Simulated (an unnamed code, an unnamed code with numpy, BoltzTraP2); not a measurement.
# Li3SeF (invented, antiperovskite type): deformation potentials from strained cells, part 2 of 2

Wanted: volume and shear deformation potentials of Li3SeF (invented, antiperovskite type), with elastic constants from the same runs. The cell was relaxed beforehand at this level; its volume lies 37.6 % under that of the starting entry.

unnamed code; DFT PBEsol, scalar-relativistic, plane waves, PAW.

So far. Step 6 (Strained cell: along z, +0.5 %): At this level the gap is 3.39 eV on the k-mesh of the self-consistent run, which can miss the band edges. Step 7 (Strained cell: along z, -0.5 %): The run ends at a pressure of 0.12 GPa.

### Step 8. Strained cell: shear along [111], +0.5 % (continued)

From the run's Fermi level; bands 1 to 16 are filled. Levels at the listed points:

```csv
k1,k2,k3,band 14 (eV),band 15 (eV),band 16 (eV),band 17 (eV),band 18 (eV),band 19 (eV)
0,0,0,-1.844,-1.822,-1.822,1.697,5.3,5.3
0,0.5,0.5,-1.961,-1.711,-1.697,2.13,5.256,5.357
0.5,0,0.5,-1.961,-1.711,-1.697,2.13,5.256,5.357
0.5,0.5,0,-1.961,-1.711,-1.697,2.13,5.256,5.357
0,0.5,0.5,-1.961,-1.711,-1.697,2.13,5.256,5.357
0.5,0,0.5,-1.961,-1.711,-1.697,2.13,5.256,5.357
0.5,0.5,0,-1.961,-1.711,-1.697,2.13,5.256,5.357
```

The run ends at a pressure of 0.00 GPa.

### Step 9. Strained cell: shear along [111], -0.5 %

The same strain reversed: the difference of the two runs gives the linear term.

The cell differs from the one that the last finished run ended in (α 89.4 → 90.6°, β 89.4 → 90.6°, γ 89.4 → 90.6°).

Contents of input.yaml:

```yaml
crystal:
  lattice:
    - [4.6837001709, -0.0234185009, -0.0234185009]
    - [-0.0234185009, 4.6837001709, -0.0234185009]
    - [-0.0234185009, -0.0234185009, 4.6837001709]
  atoms:
    - { symbol: F, position: [0.0, 0.0, 0.0] }
    - { symbol: Se, position: [0.5, 0.5, 0.5] }
    - { symbol: Li, position: [0.5, 0.5, 0.0] }
    - { symbol: Li, position: [0.5, 0.0, 0.5] }
    - { symbol: Li, position: [0.0, 0.5, 0.5] }
kpoints:
  mp_grid: { grid: [4, 4, 4] }
hamiltonian:
  xc: pbesol
scf:
  occupations: { method: gaussian, width: 0.01 }
  n_extra_bands: 8
output:
  forces: true
  stress: true
  eigenvalues: true
  eigenstates:
    kpoints:
      - [0.0, 0.0, 0.0]
      - [0.0, 0.5, 0.5]
      - [0.5, 0.0, 0.5]
      - [0.5, 0.5, 0.0]
      - [0.0, 0.5, 0.5]
      - [0.5, 0.0, 0.5]
      - [0.5, 0.5, 0.0]
  write_potential: true
  volumetric_format: npy
```

Started as:

```
dft run input.yaml --threads 4 --pin off --max-ram 9216MiB --backend cpu --events-out ev --progress --plain --runs-dir out
```

Numbers of over 12 decimals in the logs are rounded to 6 here.

The program printed:

```text
[...]
Crystal: 5 atoms, lattice volume = 102.739 Å³
Basis set: ecut = 420 eV, 1983 PW (Γ), exchange–correlation on 64×64×64 points (8 copies of the dense FFT grid, shifted against one another)
Bands: 24, of which v1, the nominal top of the filled ones, is band 16 counted from 1 (15 counted from 0)
Symmetry: 12 space group operations
[...]
k-points: 13 of 64
[...]
k-point 0: bands = [... 12 lower, -1.3007, -0.0662, -0.0662, -0.0421, 3.4682, 7.0712, 7.0712, 9.2954, ... 4 higher]
  k-point 1: bands = [... 12 lower, -1.1841, -0.2551, -0.1327, -0.1249, 4.2757, 6.8710, 7.2800, 7.8664, ... 4 higher]
  k-point 2: bands = [... 12 lower, -1.0317, -0.4179, -0.2300, -0.2246, 5.6053, 6.1919, 7.1147, 7.1603, ... 4 higher]
  k-point 12: bands = [... 12 lower, -0.8137, -0.4522, -0.4522, -0.4506, 4.7907, 4.7907, 4.8946, 9.5330, ... 4 higher]
[key lines of the parts left out:]
SCF converged after 7 iterations
Free energy (F): -6837.459008 eV
Fermi energy:    1.772133 eV
P = ⅓ Tr σ = 0.0009 GPa (0.009 kbar)
```

Elapsed: 0.41 s, on 4 threads of AMD EPYC 9R45, shared host; peak memory 0.44 GiB.

From the run's Fermi level; bands 1 to 16 are filled. Levels at the listed points:

```csv
k1,k2,k3,band 14 (eV),band 15 (eV),band 16 (eV),band 17 (eV),band 18 (eV),band 19 (eV)
0,0,0,-1.838,-1.838,-1.814,1.696,5.299,5.299
0,0.5,0.5,-1.962,-1.713,-1.696,2.129,5.295,5.3
0.5,0,0.5,-1.962,-1.713,-1.696,2.129,5.295,5.3
0.5,0.5,0,-1.962,-1.713,-1.696,2.129,5.295,5.3
0,0.5,0.5,-1.962,-1.713,-1.696,2.129,5.295,5.3
0.5,0,0.5,-1.962,-1.713,-1.696,2.129,5.295,5.3
0.5,0.5,0,-1.962,-1.713,-1.696,2.129,5.295,5.3
```

The run ends at a pressure of 0.00 GPa.

### Step 10. Deformation potentials

Levels of different cells share no zero. Differences between bands need none; single edges are taken against the potential at the nuclei and a deep semicore band.

This step: DFT PBEsol, scalar-relativistic, plane waves, PAW (unnamed code with numpy post-processing).

This step gave:

```yaml
bulk_modulus: 24.1 GPa
conduction_volume_potential: -1.774 eV, from the deepest semicore band
valence_volume_potential: 1.072 eV, from the deepest semicore band
c11: 63.5 GPa
c12: 4.5 GPa
c44: 4.2 GPa
effective_acoustic_potentials: 1.77 eV, electrons, as the scattering model takes them: the volume part, with a shear part where a uniaxial potential or b and d were obtained; below cubic symmetry the r.m.s. over the strain directions that were run, each counted once
volume_deformation_potential_of_the_gap: -2.846 eV, dE_gap/dlnV
pressure_coefficient_of_the_gap: 117.9 meV/GPa
```

Central differences at +-0.005; hydro per unit volume strain; trig: xy = yz = xz; mean over a degenerate set; potential at the nuclei: smooth potential under a Gaussian of 0.2 Å, mean over atoms; neither reference gives absolute potentials. Deformation, by row:

```csv
strain,band,point,kx (Å⁻¹),ky (Å⁻¹),kz (Å⁻¹),"dE/d(strain), from the electrostatic potential at the nuclei (eV)",the same from the deepest semicore band (eV),lowest branch less the mean (eV),highest branch less the mean (eV)
hydro,conduction,Γ,0,0,0,-0.994,-1.774,-,-
hydro,conduction,M,0,-0.671,-0.671,1.498,0.718,-,-
hydro,valence,M,0,-0.671,-0.671,1.852,1.072,0,0
zz,conduction,Γ,0,0,0,-0.977,-1.681,-,-
zz,conduction,M,0,-0.671,-0.671,2.714,2.01,-,-
zz,conduction,M,-0.671,-0.671,0,-0.889,-1.593,-,-
zz,valence,M,0,-0.671,-0.671,2.056,1.352,-0.072,0.072
zz,valence,M,-0.671,-0.671,0,1.427,0.723,0,0
trig,conduction,Γ,0,0,0,0.002,0.008,-,-
trig,conduction,M,0,-0.671,-0.671,0,0.007,-,-
trig,valence,M,0,-0.671,-0.671,-0.006,0,-1.581,1.581
```

One per cent more volume, by uniform scaling, moves the gap of 3.40 eV by -28 meV.

### Step 11. Summary of results

| Property | Result |
| --- | --- |
| bulk modulus | 24.1 GPa |
| conduction volume potential | -1.774 eV, from the deepest semicore band |
| valence volume potential | 1.072 eV, from the deepest semicore band |
| C11 | 63.5 GPa |
| C12 | 4.5 GPa |
| C44 | 4.2 GPa |
| effective acoustic potentials | 1.77 eV, electrons, as the scattering model takes them: the volume part, with a shear part where a uniaxial potential or b and d were obtained; below cubic symmetry the r.m.s. over the strain directions that were run, each counted once |
| volume deformation potential of the gap | -2.846 eV, dE_gap/dlnV |
| pressure coefficient of the gap | 117.9 meV/GPa |

**Reading.** The gap changes by -2.85 eV per unit of uniform volume strain, and by 118 meV per GPa of hydrostatic pressure. Uniform shrinking of the cell opens the gap. Differences between bands need no reference. Shifts of a single edge depend on the reference, and neither one used here is absolute. Spin–orbit coupling is left out, which can shift and split bands of the heavier elements. The structure was built on a prototype and is not known to exist; its stability against other structures was not tested. A zone-centre mode is imaginary: this structure is unstable and would distort. Heavy hole masses rest on level differences of a few meV, which the changing plane-wave count disturbs at this cutoff; they can be off by a quarter.

[Launcher and loader lines and one remark on files are left out of these logs.]

[Logs are printed without paths, hosts, clocks, repeated set-up lines and the standing remarks that a program may print on its own settings, such as how far it seeks lower states.]

[Hosts, paths, dates, database ids (printed as entryN), source tags and the programs' standing remarks are cut or masked in the printed files.]
